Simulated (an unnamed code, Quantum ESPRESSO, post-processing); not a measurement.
# 2H-TaOSe, 1 layer in an electric field, part 2 of 2

Aim: how 2H-TaOSe, 1 layer screens a field along its normal, and what the field does to its bands.

Quantum ESPRESSO 7.5; plane-wave DFT, PBE, GBRV ultrasoft pseudopotentials; geometry and cross-check by the unnamed code with PAW datasets.

So far. Step 13 (Band structure: field 0.3 V/Å): Upper empty bands that drop with the field can be states of the vacuum, held by the sawtooth; they depend on the cell's width. Step 14 (Valence density): The density integrates to 25.000 electrons, as the 25 of the input ask.

### Step 16. Charge moved by a field of 0.2 V/Å

Read from the output:

| Property | Result |
| --- | --- |
| largest charge moved across a plane | 0.001159 e/Å² |
| dipole step | -0.8992 eV |

Table of planar mean by z:

z (Å), planar mean (e/Å³) and a bar from the least value:
```
      3.0    0.00000 ###############
      3.5    0.00000 ###############
      4.0    0.00000 ###############
      4.5    0.00000 ###############
      5.0    0.00001 ###############
      5.5    0.00002 ###############
      6.0    0.00007 ################
      6.5    0.00018 ###################
      7.0    0.00043 ########################
      7.5    0.00071 ##############################
      8.0    0.00048 #########################
      8.5    0.00021 ###################
      9.0    0.00022 ###################
      9.5   -0.00017 ###########
     10.0   -0.00025 #########
     10.5    0.00019 ###################
     11.0   -0.00014 ############
     11.5   -0.00039 ######
     12.0   -0.00069 
     12.5   -0.00055 ###
     13.0   -0.00022 ##########
     13.5   -0.00007 #############
     14.0   -0.00002 ##############
     14.5   -0.00001 ###############
     15.0    0.00000 ###############
     15.5    0.00000 ###############
     16.0    0.00000 ###############
     16.5    0.00000 ###############
```

Running integral, electrons below z against z:

z (Å), running integral, electrons below z (e/Å²) and a bar:
```
      3.5    0.00000 
      4.0    0.00000 
      4.5    0.00000 
      5.0    0.00000 
      5.5    0.00001 
      6.0    0.00003 #
      6.5    0.00010 ###
      7.0    0.00026 #######
      7.5    0.00056 ###############
      8.0    0.00088 #######################
      8.5    0.00101 ###########################
      9.0    0.00112 ##############################
      9.5    0.00113 ##############################
     10.0    0.00098 ##########################
     10.5    0.00101 ###########################
     11.0    0.00103 ###########################
     11.5    0.00083 ######################
     12.0    0.00059 ################
     12.5    0.00026 #######
     13.0    0.00009 ##
     13.5    0.00003 #
     14.0    0.00001 
     14.5    0.00000 
     15.0    0.00000 
     15.5    0.00000 
     16.0    0.00000
```

### Step 17. Polarisability from the dipole between 0 and 0.1 V/A

This step gave:

| Property | Result |
| --- | --- |
| change of slope in the vacuum | 0.10000 eV/Å |
| polarisability a cell | 3.199 Å³ |
| sheet polarisability 4πα/A | 4.490 Å |

Change of the potential energy, second field less first against z:

z (Å), change of the potential energy, second field less first (eV) and a bar from the least value:
```
      0.0     -0.362 #######
      0.5     -0.704 
      1.0     -0.654 #
      1.5     -0.604 ##
      2.0     -0.554 ###
      2.5     -0.504 ####
      3.0     -0.454 #####
      3.5     -0.404 ######
      4.0     -0.354 #######
      4.5     -0.304 ########
      5.0     -0.254 #########
      5.5     -0.204 ##########
      6.0     -0.155 ###########
      6.5     -0.108 ############
      7.0     -0.064 #############
      7.5     -0.031 ##############
      8.0     -0.012 ##############
      8.5     -0.005 ##############
      9.0     -0.002 ###############
      9.5     -0.004 ##############
     10.0     -0.002 ###############
     10.5      0.003 ###############
     11.0      0.007 ###############
     11.5      0.013 ###############
     12.0      0.029 ###############
     12.5      0.059 ################
     13.0      0.101 #################
     13.5      0.148 ##################
     14.0      0.197 ###################
     14.5      0.247 ####################
     15.0      0.297 #####################
     15.5      0.347 ######################
     16.0      0.397 #######################
     16.5      0.447 ########################
     17.0      0.497 #########################
     17.5      0.547 ##########################
     18.0      0.597 ###########################
     18.5      0.647 ############################
     19.0      0.697 #############################
     19.5      0.747 ##############################
     20.0     -0.026 ##############
```

### Step 18. Dipole against field

The dipole along the normal, dipole moment by applied field:

```
applied field (V/Å)  dipole along the normal, dipole moment (e·Å)
              0.000                                       -0.0174
              0.100                                       0.00485
              0.200                                        0.0271
              0.300                                        0.0494
```

### Step 19. The same in the unnamed code: field 0.1 V/Å

As a check, the same structure is run in the unnamed code.

Level of this step: plane-wave DFT, PBE, unnamed-code PAW (unnamed code).

Contents of input.yaml:

```yaml
crystal:
  lattice:
    - [3.2150399507, 0.0, 0.0]
    - [-1.6075199754, 2.7843062715, 0.0]
    - [0.0, 0.0, 20.182286152]
  atoms:
    - { symbol: Se, position: [0.3333333333, 0.6666666667, 0.430332157] }
    - { symbol: Ta, position: [0.0, 0.0, 0.519970306] }
    - { symbol: O, position: [0.3333333333, 0.6666666667, 0.5705489674] }
kpoints:
  mp_grid: { grid: [12, 12, 1] }
hamiltonian:
  xc: pbe
scf:
  occupations: { method: fermi_dirac, width: 0.054 }
  convergence: { dr2_threshold: 1.0e-09 }
efield:
  axis: 3
  dipole_correction: true
  ramp_position: 0.97
  ramp_width: 0.04
  amplitude: 0.1
output:
  write_potential: true
  write_density: true
  volumetric_format: npy
```

Launch:

```
dft run input.yaml --threads 4 --pin off --max-ram 8192MiB --backend cpu --events-out ev --progress --plain --runs-dir out
```

Wall time 2.6 s (4 threads of Arm Neoverse V2, shared host); peak memory 0.45 GiB; 9.6 s of CPU time.

This step gave:

```
free energy             : -15970.6653 eV
energy at zero smearing : -15970.6447 eV
smearing term TS        : 0.04104 eV
Fermi energy            : -0.4966 eV
dipole along the normal : 0.005187 e·Å
```

At 0.1 V/Å the unnamed code's dipole is 0.0052 e Å against 0.0049 from pw.x.

### Step 20. Cross-check with the unnamed code: field -0.1 V/Å

input.yaml, as its differences from the input of step 19:

```diff
@@ -21,3 +21,3 @@
   ramp_width: 0.04
-  amplitude: 0.1
+  amplitude: -0.1
 output:
```

It took 2.6 s on 4 threads; peak memory 0.45 GiB; 9.6 s of CPU time.

Numbers from this step:

```
free energy             : -15970.6687 eV
energy at zero smearing : -15970.6482 eV
smearing term TS        : 0.04095 eV
Fermi energy            : -0.4901 eV
dipole along the normal : -0.03923 e·Å
```

### Step 21. Dipole against field, the unnamed code

The dipole along the normal, dipole moment by applied field:

```
applied field (V/Å)  dipole along the normal, dipole moment (e·Å)
            -0.1000                                       -0.0392
             0.0000                                       -0.0171
             0.1000                                       0.00519
```

### Step 22. Ground state, with smearing = mp, degauss = 0.05 and nosym = True

How much does a setting matter? One run is repeated with a change.

Level of this step: plane-wave DFT, PBE, GBRV ultrasoft pseudopotentials (Quantum ESPRESSO 7.5).

Contents of f1.w0.in:

```
&control
  prefix = 'f1.w0'
  outdir = './out'
  pseudo_dir = './pseudo'
  calculation = 'scf'
  tprnfor = .true.
  tefield = .true.
  dipfield = .true.
/
&system
  ibrav = 0
  nat = 3
  ntyp = 3
  ecutwfc = 40
  ecutrho = 200
  occupations = 'smearing'
  smearing = 'mp'
  degauss = 0.05
  edir = 3
  emaxpos = 0.97
  eopreg = 0.04
  eamp = 0.00194469
  nosym = .true.
/
&electrons
  conv_thr = 1e-09
  mixing_beta = 0.4
  electron_maxstep = 120
  mixing_mode = 'plain'
/
ATOMIC_SPECIES
  Se  78.9710  se_pbe_v1.uspp.F.UPF
  Ta  180.9479  ta_pbe_v1.uspp.F.UPF
  O   15.9990  o_pbe_v1.2.uspp.F.UPF
CELL_PARAMETERS angstrom
  3.21503995074146 0.00000000000000 -0.00000000000000
  -1.60751997537073 2.78430627152397 0.00000000000000
  -0.00000000000000 0.00000000000000 20.18228615200000
ATOMIC_POSITIONS crystal
  Se  0.333333333333 0.666666666667 0.430332156954
  Ta  -0.000000000000 -0.000000000000 0.519970306048
  O   0.333333333333 0.666666666667 0.570548967398
K_POINTS automatic
  12 12 1 0 0 0
```

Launch:

```
OMP_NUM_THREADS=1 mpirun -n 4 pw.x -nk 4 -in f1.w0.in > f1.w0.out
```

The changed values were drawn from a wide range, not chosen for quality; the comparison shows what they did here together.

Beside the run it was changed from:

```
                     quantity   this run  unchanged run  difference
dipole along the normal (e·Å)   0.006454       0.004851      0.0016
             free energy (eV)  -2965.514      -2965.455      -0.058
               SCF iterations         12              8
```

The free energy moves by -19 meV an atom.

This run starts from superposed atoms, the unchanged one from a saved density, so their iteration counts don't compare.

The free energy holds the smearing's entropy term, so it moves with degauss by construction.

The physical values in this table move by up to 33 %.

### Step 23. By hand

α = Δp/E = (0.00485 − (-0.01736)) e Å / 0.1 V/Å = 0.2221 e Å²/V; times e/(4πε₀) = 14.40 V Å this is 3.199 Å³. With A = 8.952 Å², 4πα/A = 4.490 Å.

### Step 24. What came out

| Property | Result |
| --- | --- |
| polarisability along the normal, a cell | 3.20 Å³ |
| sheet polarisability 4πα/A | 4.49 Å |
| dipole without a field | -0.0174 e·Å |

In words: The sheet answers a field with a polarisability of 3.20 Å³ a cell, or 4πα/A = 4.49 Å (PBE, GBRV ultrasoft). In pw.x the dipole follows the field linearly over the range tried. A perfect conductor 4.49 Å thick would screen alike; the outer atoms lie 2.83 Å apart. At 0.1 V/Å the sheet takes 0.449 eV off the potential drop. Quantum ESPRESSO and the unnamed code give 3.199 and 3.198 Å³ for the polarisability (pw.x from 0 and 0.1 V/Å, the unnamed code from ±0.1 V/Å), which agree. The ions stay at their zero-field places, so this is the electrons' response alone. Without a field the sheet has no gap. Spin-orbit coupling is left out; depending on the atoms that carry the levels of interest, it can split and shift them by tenths of an eV to an eV or more. The runs have no spin polarisation although the electron count is odd.

[Logs are printed without paths, hosts, clocks, repeated set-up lines and the standing remarks that a program may print on its own settings, such as how far it seeks lower states.]

[Hosts, paths, dates, database ids (printed as entryN), source tags and the programs' standing remarks are cut or masked in the printed files.]

[Maps of the electrostatic potential energy from the unnamed code leave out the sawtooth potential of an applied field or a dipole correction, so their vacuum need not be flat; planar profiles and work functions include it.]
